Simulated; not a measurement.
## I(V) of Al(100) / 5 layers LiF / Al(100)

How much leaks through the barrier in Al(100) / 5 layers LiF / Al(100)?

Method: plane-wave DFT, PBE+D3(BJ), PAW files; relaxation of a short slab with its lowest layers held, in the first sound run; inputs show where later runs differ.

### 1. The starting structure

The cell holds 18 atoms: 8 Al, 5 F and 5 Li. Its edges and angles: a = 2.862 Å, b = 2.862 Å, c = 40.952 Å, α = 90.0°, β = 90.0°, γ = 90.0°. It derives from LiF and Al. Vacuum lies along c.

### 2. Relaxation of a short slab

The distances at the junction aren't known in advance. A short slab of four layers a side finds them cheaply; its lowest layers are held. D3(BJ) dispersion is added in case the barrier binds weakly; it also acts between the metal's atoms, where it tends to overbind.

File input.yaml:

```yaml
crystal:
  lattice:
    - [2.862347037, 0.0, 0.0]
    - [0.0, 2.862347037, 0.0]
    - [0.0, 0.0, 40.9522084805]
  atoms:
    - { symbol: Al, position: [0.5, 0.5, 0.1465122449] }
    - { symbol: Al, position: [0.0, 0.0, 0.1959353426] }
    - { symbol: Al, position: [0.5, 0.5, 0.2453584403] }
    - { symbol: Al, position: [0.0, 0.0, 0.294781538] }
    - { symbol: F, position: [0.0, 0.0, 0.3655957897] }
    - { symbol: Li, position: [0.5, 0.5, 0.3655957897] }
    - { symbol: F, position: [0.5, 0.5, 0.4144838642] }
    - { symbol: Li, position: [0.0, 0.0, 0.4144838642] }
    - { symbol: F, position: [0.0, 0.0, 0.4633719388] }
    - { symbol: Li, position: [0.5, 0.5, 0.4633719388] }
    - { symbol: F, position: [0.5, 0.5, 0.5122600133] }
    - { symbol: Li, position: [0.0, 0.0, 0.5122600133] }
    - { symbol: F, position: [0.0, 0.0, 0.5611480878] }
    - { symbol: Li, position: [0.5, 0.5, 0.5611480878] }
    - { symbol: Al, position: [0.0, 0.0, 0.6319623395] }
    - { symbol: Al, position: [0.5, 0.5, 0.6813854372] }
    - { symbol: Al, position: [0.0, 0.0, 0.7308085349] }
    - { symbol: Al, position: [0.5, 0.5, 0.7802316326] }
kpoints:
  mp_grid: { grid: [9, 9, 1] }
hamiltonian:
  xc: pbe
  dispersion: d3bj
scf:
  occupations: { method: fermi_dirac, width: 0.1 }
relax:
  f_tol: 0.03
  max_steps: 80
  constraints: [{ sites: [0, 1] }]
output:
  write_potential: true
  write_density: true
  volumetric_format: npy
```

The run is started by

```
> dft run input.yaml --threads 8 --pin off --max-ram 14336MiB --backend cpu --events-out ev --progress --plain --runs-dir out
```

Numbers of over 12 decimals in the logs are rounded to 6 here.

Output:

```text
Warning: crystal.symmetry: narrowed to the stabiliser of the relax constraints — unitary ops 16 → 8; lowered at sites 0, 1, 16, 17 (the operations that carried what is held of a site onto what its image site leaves free; the constrained walk keeps no symmetry that its constraints do not admit)
Engine: dft, aarch64-unknown-linux-gnu
Pseudopotentials: kind: paw
Pseudopotential: Al, paw, valence charge 3, recommended cutoff 420 eV (normal), Al.paw
Pseudopotential: F, paw, valence charge 7, recommended cutoff 420 eV (normal), F.paw
Pseudopotential: Li, paw, valence charge 3, recommended cutoff 420 eV (normal), Li.paw
Functional definition: PBE
  parameter kappa = 0.804
  parameter beta = 0.066725
  exchange = pbe_x(kappa = kappa, mu = beta*pi^2/3)
  correlation = pbe_c(beta = beta)
Crystal: 18 atoms, lattice volume = 335.523 Å³
Basis set: ecut = 420 eV, 6565 PW (Γ), exchange–correlation on 40×40×576 points (8 copies of the dense FFT grid, shifted against one another)
Bands: 55, of which v1, the nominal top of the filled ones, is band 37 counted from 1 (36 counted from 0)
Symmetry: 8 space group operations
k-points: 15 of 81
Non-local potential: Al, projectors of the file, l = 0: 2, l = 1: 2, l = 2: 1
Non-local potential: F, projectors of the file, l = 0: 2, l = 1: 2, l = 2: 1
Non-local potential: Li, projectors of the file, l = 0: 3, l = 1: 2, l = 2: 1
PAW form: soft (Blöchl's): semilocal exchange-correlation on the pseudo side does not see the compensation charge
PAW one-centre angular grid: Al, 110 points (default); XC on 64 Gauss nodes
PAW one-centre angular grid: F, 110 points (default); XC on 64 Gauss nodes
PAW one-centre angular grid: Li, 110 points (default); XC on 64 Gauss nodes
Initial density: superposition of atomic densities (neutral atoms: chi_scale 0, normalization atom), corrected by the library's trained network
Initial wavefunctions: pseudopotential atomic-orbital guess
Functional: x = pbe(κ = 0.804, μ = 0.219515), c = pbe(β = 0.066725)
SCF iter   1: F=—  HF=-9382.409024 eV  |F-HF|=—  |Δ(HF+E_count)|=         —  Δρ=1.28e-3  dr2=9.09e-2  ethr=1.77e-3  ⟨swp⟩=8.6  Hψ=4243  notcnv=0  defer=31
preconditioner: auto → LDOS  [metal: Δε(μ)=0.068 eV  Ē_g=8.942 eV  σ=0.100 eV  W_gap=0.17  n_scr=26 (ndim 8)  ℏωp=14.9 eV  f_vac=0.269  D(μ)=5.69/eV (n_scr^D=22)  β→1.0]
SCF iter   2: F=—  HF=-9382.407637 eV  |F-HF|=—  |Δ(HF+E_count)|=   1.39e-3  Δρ=1.21e-3  dr2=6.37e-3  ethr=1.23e-4  ⟨swp⟩=2.5  Hψ=1288  notcnv=0  defer=77
SCF iter   3: F=—  HF=-9382.410587 eV  |F-HF|=—  |Δ(HF+E_count)|=   2.95e-3  Δρ=2.14e-3  dr2=9.92e-3  ethr=8.61e-6  ⟨swp⟩=2.2  Hψ=1157  notcnv=0  defer=77
SCF iter   4: F=—  HF=-9382.407746 eV  |F-HF|=—  |Δ(HF+E_count)|=   2.84e-3  Δρ=3.81e-4  dr2=3.35e-4  ethr=8.61e-6  ⟨swp⟩=2.1  Hψ=1209  notcnv=0  defer=76
SCF iter   5: F=—  HF=-9382.407644 eV  |F-HF|=—  |Δ(HF+E_count)|=   1.03e-4  Δρ=7.33e-5  dr2=1.68e-5  ethr=4.52e-7  ⟨swp⟩=2.9  Hψ=1450  notcnv=0  defer=75
SCF iter   6: F=-9382.407640 eV  HF=-9382.407643 eV  |F-HF|=2.59e-6  |Δ(HF+E_count)|=   6.27e-7  Δρ=3.74e-5  dr2=3.88e-6  ethr=2.27e-8  ⟨swp⟩=11.1  Hψ=6679  notcnv=0
SCF 1 converged in 6 iterations: F = -9382.407640 eV  dr2 = 3.88e-6
  greatest PAW one-centre occupation: 1.000 electrons in one spin orbital (limit 2), on the Li atom at site 7 (counted from 0), in its partial waves of l = 0
relax step   1: F+E_penalty+E_count = -9382.40764042 eV  Δ(F+E_penalty+E_count) = +0.000e0 eV  max|allowed force component| = 1.249e-1 eV/Å  Δτ_max = 0.0000 Å  (6 SCF iters, dr2 threshold 2.25e-5 eV, accepted)
Initial density: handed on by an earlier stage of this run
Initial wavefunctions: those handed on with the density
iter 1 solved again at ethr=7.40e-5 eV; its pass at ethr=3.10e-3 eV (dr2=5.48e-2 eV) is discarded
SCF iter   1: F=—  HF=-9382.423306 eV  |F-HF|=—  |Δ(HF+E_count)|=         —  Δρ=1.31e-3  dr2=5.09e-2  ethr=7.40e-5  ⟨swp⟩=1.1  Hψ=2428  notcnv=0  defer=113
preconditioner: auto → LDOS  [metal: Δε(μ)=0.034 eV  Ē_g=8.814 eV  σ=0.100 eV  W_gap=0.08  n_scr=26 (ndim 8)  ℏωp=14.9 eV  f_vac=0.269  D(μ)=5.51/eV (n_scr^D=22)  β→1.0]
SCF iter   2: F=—  HF=-9382.416548 eV  |F-HF|=—  |Δ(HF+E_count)|=   6.76e-3  Δρ=5.52e-4  dr2=4.91e-3  ethr=6.88e-5  ⟨swp⟩=2.3  Hψ=928  notcnv=0  defer=113
SCF iter   3: F=—  HF=-9382.416354 eV  |F-HF|=—  |Δ(HF+E_count)|=   1.95e-4  Δρ=4.71e-4  dr2=1.55e-3  ethr=6.64e-6  ⟨swp⟩=2.1  Hψ=1285  notcnv=0  defer=110
SCF iter   4: F=—  HF=-9382.416143 eV  |F-HF|=—  |Δ(HF+E_count)|=   2.11e-4  Δρ=4.11e-4  dr2=4.24e-4  ethr=2.10e-6  ⟨swp⟩=2.1  Hψ=1159  notcnv=0  defer=110
SCF iter   5: F=—  HF=-9382.416953 eV  |F-HF|=—  |Δ(HF+E_count)|=   8.10e-4  Δρ=7.22e-5  dr2=3.05e-5  ethr=5.73e-7  ⟨swp⟩=2.0  Hψ=1140  notcnv=0  defer=110
SCF iter   6: F=—  HF=-9382.416950 eV  |F-HF|=—  |Δ(HF+E_count)|=   3.12e-6  Δρ=1.99e-5  dr2=3.04e-6  ethr=4.12e-8  ⟨swp⟩=2.4  Hψ=1097  notcnv=0  defer=110
SCF iter   7: F=-9382.416950 eV  HF=-9382.416950 eV  |F-HF|=8.61e-8  |Δ(HF+E_count)|=   1.28e-7  Δρ=6.81e-6  dr2=4.35e-7  ethr=1.32e-9  ⟨swp⟩=10.0  Hψ=5721  notcnv=0
SCF 2 converged in 7 iterations: F = -9382.416950 eV  dr2 = 4.35e-7
  Residual-converged pass: ⟨swp⟩=1.0  Hψ=885  notcnv=0  max |occ|·‖R‖ = 7.0e-9 eV (tolerance 1.0e-8 eV)  dr2=4.35e-7  dr2_onsite=4.45e-9  max |Δocc| = 4.4e-12
  greatest PAW one-centre occupation: 1.000 electrons in one spin orbital (limit 2), on the Li atom at site 9 (counted from 0), in its partial waves of l = 0
relax step   2: F+E_penalty+E_count = -9382.41694970 eV  Δ(F+E_penalty+E_count) = -9.309e-3 eV  max|allowed force component| = 3.237e-2 eV/Å  Δτ_max = 0.0647 Å  (7 SCF iters, dr2 threshold 9.74e-7 eV, accepted)
SCF iter   1: F=—  HF=-9382.424748 eV  |F-HF|=—  |Δ(HF+E_count)|=         —  Δρ=1.20e-3  dr2=1.42e-1  ethr=4.90e-4  ⟨swp⟩=4.0  Hψ=1896  notcnv=0  defer=110
preconditioner: auto → LDOS  [metal: Δε(μ)=0.038 eV  Ē_g=8.905 eV  σ=0.100 eV  W_gap=0.10  n_scr=26 (ndim 8)  ℏωp=14.9 eV  f_vac=0.267  D(μ)=5.07/eV (n_scr^D=20)  β→1.0]
SCF iter   2: F=—  HF=-9382.419350 eV  |F-HF|=—  |Δ(HF+E_count)|=   5.40e-3  Δρ=4.04e-4  dr2=3.19e-3  ethr=1.91e-4  ⟨swp⟩=1.2  Hψ=969  notcnv=0  defer=112
SCF iter   3: F=—  HF=-9382.419175 eV  |F-HF|=—  |Δ(HF+E_count)|=   1.75e-4  Δρ=2.00e-4  dr2=5.78e-4  ethr=4.30e-6  ⟨swp⟩=2.1  Hψ=1017  notcnv=0  defer=112
SCF iter   4: F=—  HF=-9382.419155 eV  |F-HF|=—  |Δ(HF+E_count)|=   2.00e-5  Δρ=1.90e-4  dr2=9.72e-5  ethr=7.81e-7  ⟨swp⟩=2.1  Hψ=1180  notcnv=0  defer=112
SCF iter   5: F=—  HF=-9382.420055 eV  |F-HF|=—  |Δ(HF+E_count)|=   9.00e-4  Δρ=7.71e-5  dr2=1.79e-5  ethr=1.31e-7  ⟨swp⟩=2.2  Hψ=1205  notcnv=0  defer=112
SCF iter   6: F=—  HF=-9382.420052 eV  |F-HF|=—  |Δ(HF+E_count)|=   3.16e-6  Δρ=1.50e-5  dr2=1.04e-6  ethr=2.42e-8  ⟨swp⟩=2.1  Hψ=1149  notcnv=0  defer=112
SCF iter   7: F=—  HF=-9382.420052 eV  |F-HF|=—  |Δ(HF+E_count)|=   5.13e-8  Δρ=6.92e-6  dr2=1.38e-7  ethr=1.35e-10  ⟨swp⟩=10.0  Hψ=5176  notcnv=0
SCF iter   8: F=-9382.420052 eV  HF=-9382.420052 eV  |F-HF|=6.43e-9  |Δ(HF+E_count)|=   1.42e-8  Δρ=1.64e-6  dr2=1.45e-8  ethr=1.35e-10  ⟨swp⟩=8.9  Hψ=4610  notcnv=0
SCF 3 converged in 8 iterations: F = -9382.420052 eV  dr2 = 1.45e-8
relax step   3: F+E_penalty+E_count = -9382.42005230 eV  Δ(F+E_penalty+E_count) = -3.103e-3 eV  max|allowed force component| = 3.059e-2 eV/Å  Δτ_max = 0.0590 Å  (8 SCF iters, accepted)
SCF iter   1: F=—  HF=-9382.420378 eV  |F-HF|=—  |Δ(HF+E_count)|=         —  Δρ=5.20e-4  dr2=6.54e-3  ethr=2.57e-4  ⟨swp⟩=2.5  Hψ=1332  notcnv=0  defer=103
preconditioner: auto → LDOS  [metal: Δε(μ)=0.040 eV  Ē_g=8.934 eV  σ=0.100 eV  W_gap=0.10  n_scr=26 (ndim 8)  ℏωp=14.9 eV  f_vac=0.267  D(μ)=5.16/eV (n_scr^D=20)  β→1.0]
SCF iter   2: F=—  HF=-9382.419956 eV  |F-HF|=—  |Δ(HF+E_count)|=   4.22e-4  Δρ=3.23e-4  dr2=5.25e-4  ethr=8.84e-6  ⟨swp⟩=2.0  Hψ=1195  notcnv=0  defer=107
SCF iter   3: F=—  HF=-9382.419791 eV  |F-HF|=—  |Δ(HF+E_count)|=   1.65e-4  Δρ=8.76e-5  dr2=7.85e-5  ethr=7.09e-7  ⟨swp⟩=2.1  Hψ=1132  notcnv=0  defer=107
SCF iter   4: F=—  HF=-9382.420705 eV  |F-HF|=—  |Δ(HF+E_count)|=   9.14e-4  Δρ=7.44e-5  dr2=1.66e-5  ethr=1.06e-7  ⟨swp⟩=2.0  Hψ=1192  notcnv=0  defer=107
SCF iter   5: F=—  HF=-9382.420702 eV  |F-HF|=—  |Δ(HF+E_count)|=   3.31e-6  Δρ=1.67e-5  dr2=2.12e-6  ethr=2.24e-8  ⟨swp⟩=2.1  Hψ=1095  notcnv=0  defer=107
SCF iter   6: F=—  HF=-9382.420702 eV  |F-HF|=—  |Δ(HF+E_count)|=   7.49e-8  Δρ=4.79e-6  dr2=2.59e-7  ethr=2.87e-9  ⟨swp⟩=2.1  Hψ=1056  notcnv=0  defer=107
SCF iter   7: F=-9382.420702 eV  HF=-9382.420702 eV  |F-HF|=5.60e-9  |Δ(HF+E_count)|=   6.61e-9  Δρ=1.61e-6  dr2=1.57e-8  ethr=1.35e-10  ⟨swp⟩=9.2  Hψ=4683  notcnv=0
SCF 4 converged in 7 iterations: F = -9382.420702 eV  dr2 = 1.57e-8
relax step   4: F+E_penalty+E_count = -9382.42070209 eV  Δ(F+E_penalty+E_count) = -6.498e-4 eV  max|allowed force component| = 5.857e-3 eV/Å  Δτ_max = 0.0136 Å  (7 SCF iters, accepted)
NSCF: frozen V_eff on 15 k-points
the band table was solved once a step of the walk had ended and its energy, with any forces and stress, was formed, with the checks that follow a solve (5408 applications of the Hamiltonian). They found nothing against the state; the energy, forces and stress were not computed again (output.eigenvalues in the input reference)
WARN: The output density's exchange-correlation potential varies sharply where the density is thin. Do not read a vacuum level from v_tot or v_xc, or from such a field of the output density. On a cell that repeats whose density bears no net charge and no dipole along the vacuum's axis use v_es (v_loc + v_h of the components); under efield.dipole_correction with no amplitude use v_es + v_field, which holds any externa [...]
SCF converged after 7 iterations
Free energy (F): -9382.420702 eV
Harris-Foulkes:  -9382.420702 eV  (|F-HF|=5.60e-9)
Internal energy: -9382.263148 eV  (E = F + TS)
E sigma→0 (E₀):  -9382.341925 eV
Entropy (-TS):   -0.157554 eV (-8.753 meV/atom)
Fermi energy:    2.987719 eV
--- Per-component energies (eV) ---
  E_band       = -738.266789
  E_kinetic    = 1322.149661
  E_local      = -106651.860113  (includes V_loc(G=0)·N_el)
  E_nonlocal   = 285.379935
  E_hartree    = 52770.801184
  E_xc         = -770.386832
  E_vxc        = -811.741298  (∫ρ·V_xc dr)
  E_paw        = -4846.821603  (= ΣΔE_a)
  E_vpaw       = -423.824104  (= ΣTr[D̂ρ^β])
  E_aug_tail   = 0.010894  (compensation charges beyond the density's cutoff)
  E_ewald      = 48512.253159
  E_disp       = -3.789433  (pairwise vdW)
  E_smearing   = -0.157554  (= −TS)
  E_closure    = 0.000000  (closes the sum)
  Σ components = -9382.420702   (vs F -9382.420702, Δ=0.00e0)
--- Forces (eV/Å), atoms counted from 1 ---
  atom   1  Al     0.00000000     0.00000000    -0.09139928
  atom   2  Al    -0.00000000     0.00000000     0.08818980
  atom   3  Al    -0.00000000     0.00000000    -0.00262670
  atom   4  Al     0.00000000     0.00000000     0.00009251
  atom   5  F     -0.00000000     0.00000000     0.00476793
  atom   6  Li    -0.00000000     0.00000000     0.00446565
  atom   7  F     -0.00000000     0.00000000     0.00072022
  atom   8  Li    -0.00000000     0.00000000     0.00122204
  atom   9  F      0.00000000     0.00000000    -0.00076470
  atom  10  Li     0.00000000     0.00000000     0.00076371
  atom  11  F      0.00000000     0.00000000    -0.00226277
  atom  12  Li     0.00000000     0.00000000     0.00038428
  atom  13  F      0.00000000     0.00000000    -0.00585682
  atom  14  Li     0.00000000     0.00000000    -0.00330967
  atom  15  Al     0.00000000     0.00000000     0.00451463
  atom  16  Al    -0.00000000     0.00000000     0.00208276
  atom  17  Al     0.00000000     0.00000000    -0.00507809
  atom  18  Al    -0.00000000     0.00000000     0.00389918
  max |Σ_I F_I| component: 1.95e-4 eV/Å
--- Band table (eV; the first three rows and the last of 15) ---
  k-point 0: bands = [... 33 lower, 1.0581, 1.1156, 4.4141, 4.5279, 6.6906, 6.7914, 7.5971, 8.0508, ... 14 higher]
  k-point 1: bands = [... 33 lower, 1.2550, 1.3123, 4.6102, 4.7195, 5.9556, 6.0167, 6.8920, 6.9676, ... 14 higher]
  k-point 2: bands = [... 33 lower, 1.8425, 1.8989, 2.9271, 2.9929, 4.1476, 4.1945, 5.2358, 5.3506, ... 14 higher]
  k-point 14: bands = [... 33 lower, 2.0458, 2.1081, 2.6137, 2.6158, 3.2382, 3.2945, 3.5091, 3.5528, ... 14 higher]
--- Relaxed structure (4 steps of the walk, 4 accepted, 0 SCFs on fresh bases) ---
  F+E_penalty+E_count = -9382.42070209 eV   max|allowed force component| = 5.857e-3 eV/Å
  atoms:
    - { symbol: Al, position: [0.5, 0.5, 0.146512] }
    - { symbol: Al, position: [0.0, 0.0, 0.195935] }
    - { symbol: Al, position: [0.5, 0.5, 0.246940] }
    - { symbol: Al, position: [0, 0.0, 0.297045] }
    - { symbol: F, position: [0, 0.0, 0.365918] }
    - { symbol: Li, position: [0.5, 0.5, 0.366390] }
    - { symbol: F, position: [0.5, 0.5, 0.414746] }
    - { symbol: Li, position: [0, 0.0, 0.414735] }
    - { symbol: F, position: [0, 0.0, 0.463298] }
    - { symbol: Li, position: [0.5, 0.5, 0.463297] }
    - { symbol: F, position: [0.5, 0.5, 0.511850] }
    - { symbol: Li, position: [0, 0.0, 0.511859] }
    - { symbol: F, position: [0, 0.0, 0.560678] }
    - { symbol: Li, position: [0.5, 0.5, 0.560209] }
    - { symbol: Al, position: [0, 0.0, 0.629524] }
    - { symbol: Al, position: [0.5, 0.5, 0.679971] }
    - { symbol: Al, position: [0, 0.0, 0.731591] }
    - { symbol: Al, position: [0.5, 0.5, 0.782023] }
```

Wall time 13 s (8 threads of Arm Neoverse V2, shared host); peak memory 1.1 GiB.

The steps of the relaxation:

| step | energy less that of the first step (eV) | largest force component (eV/Å) |
| --- | --- | --- |
| 1 | 0.0000 | 0.1249 |
| 2 | -0.0093 | 0.0324 |
| 3 | -0.0124 | 0.0306 |
| 4 | -0.0131 | 0.0059 |

The atoms that moved most (Å):

| atom | dx | dy | dz | length |
| --- | --- | --- | --- | --- |
| Al15 | 0.000 | 0.000 | -0.100 | 0.100 |
| Al4 | 0.000 | 0.000 | 0.093 | 0.093 |
| Al18 | 0.000 | 0.000 | 0.073 | 0.073 |
| Al3 | 0.000 | 0.000 | 0.065 | 0.065 |
| Al16 | 0.000 | 0.000 | -0.058 | 0.058 |
| Li14 | 0.000 | 0.000 | -0.038 | 0.038 |
| Li6 | 0.000 | 0.000 | 0.033 | 0.033 |
| Al17 | 0.000 | 0.000 | 0.032 | 0.032 |

The relaxed structure:

```cif
data_structure
_symmetry_space_group_name_H-M 'P 1'
_symmetry_Int_Tables_number 1
_cell_length_a 2.8623
_cell_length_b 2.8623
_cell_length_c 40.9522
_cell_angle_alpha 90.000
_cell_angle_beta 90.000
_cell_angle_gamma 90.000
_cell_volume 335.52
loop_
_atom_site_label
_atom_site_type_symbol
_atom_site_fract_x
_atom_site_fract_y
_atom_site_fract_z
_atom_site_occupancy
Al1 Al 0.50000 0.50000 0.14651 1
Al2 Al 0.00000 0.00000 0.19594 1
Al3 Al 0.50000 0.50000 0.24694 1
Al4 Al 0.00000 0.00000 0.29705 1
F5 F 0.00000 0.00000 0.36592 1
Li6 Li 0.50000 0.50000 0.36639 1
F7 F 0.50000 0.50000 0.41475 1
Li8 Li 0.00000 0.00000 0.41474 1
F9 F 0.00000 0.00000 0.46330 1
Li10 Li 0.50000 0.50000 0.46330 1
F11 F 0.50000 0.50000 0.51185 1
Li12 Li 0.00000 0.00000 0.51186 1
F13 F 0.00000 0.00000 0.56068 1
Li14 Li 0.50000 0.50000 0.56021 1
Al15 Al 0.00000 0.00000 0.62952 1
Al16 Al 0.50000 0.50000 0.67997 1
Al17 Al 0.00000 0.00000 0.73159 1
Al18 Al 0.50000 0.50000 0.78202 1
```

Numbers from this step:

```
free energy             : -9382.4207 eV
energy at zero smearing : -9382.3419 eV
Fermi energy            : 2.988 eV
```

The largest force component on a free atom ends at 0.0059 eV/Å, under the tolerance of 0.03, after 4 steps.

(Part 1 of 2 ends here.)

[Logs are printed without paths, hosts, clocks, repeated set-up lines and the standing remarks that a program may print on its own settings, such as how far it seeks lower states.]

[Hosts, paths, dates, database ids (printed as entryN), source tags and the programs' standing remarks are cut or masked in the printed files.]
